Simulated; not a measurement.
```
! title: Simulated STM of Ag(110)-(2x1)-S, hollow site
! method: plane-wave DFT, PBE-D3(BJ), built-in PAW; Tersoff-Hamann images (and 4 further levels or steps)
! program: unnamed code
! settings of one run: cutoff 420 eV, 14×10×1 k-mesh, Fermi-Dirac occupations, smearing width 0.05 eV, surface Ag(110)-(2x1)-S, hollow site, biases (-0.05, -0.4, -1.2, 0.05, 0.4, 1.2) V, heights (3.5) Å, PAW set soft 2
! cost: 6 runs, 14 min in all on 4 threads of Arm Neoverse V1, shared host (the runs of this entry)
! notes: The program’s warnings: xc potential rough in thin density. Windows of 0.1 eV or less hold few states of the mesh, so their images are sensitive to sampling. The in-plane cell was held at the value typed in, not relaxed. Spin-orbit coupling is left out, which matters for the bands of elements this heavy.
! work function: 5.32 eV
! filled states, sample bias -0.05 V, setpoint the mean density at 3.5 Å: corrugation 0.73 Å, highest over S
! filled states, sample bias -0.4 V, setpoint the mean density at 3.5 Å: corrugation 0.68 Å, highest over S
! filled states, sample bias -1.2 V, setpoint the mean density at 3.5 Å: corrugation 0.82 Å, highest over S
! empty states, sample bias +0.05 V, setpoint the mean density at 3.5 Å: corrugation 0.26 Å, highest over S
! empty states, sample bias +0.4 V, setpoint the mean density at 3.5 Å: corrugation 0.67 Å, highest over S
! empty states, sample bias +1.2 V, setpoint the mean density at 3.5 Å: corrugation 0.58 Å, highest over S
CELL_PARAMETERS angstrom
4.09000 0.00000 0.00000
0.00000 5.78413 0.00000
0.00000 0.00000 23.28413
ATOMIC_POSITIONS crystal
Ag 0.00000 0.00000 0.36506
Ag 0.00000 0.50000 0.36506
Ag 0.50000 0.25000 0.42716
Ag 0.50000 0.75000 0.42716
Ag 0.00000 0.99566 0.49000
Ag 0.00000 0.50434 0.49000
Ag 0.50000 0.25000 0.54710
Ag 0.50000 0.75000 0.55477
Ag 0.00000 0.99686 0.61618
Ag 0.00000 0.50314 0.61618
S 0.50000 0.25000 0.65419
```

[Logs are printed without paths, hosts, clocks, repeated set-up lines and the standing remarks that a program may print on its own settings, such as how far it seeks lower states.]

[Hosts, paths, dates, database ids (printed as entryN), source tags and the programs' standing remarks are cut or masked in the printed files.]
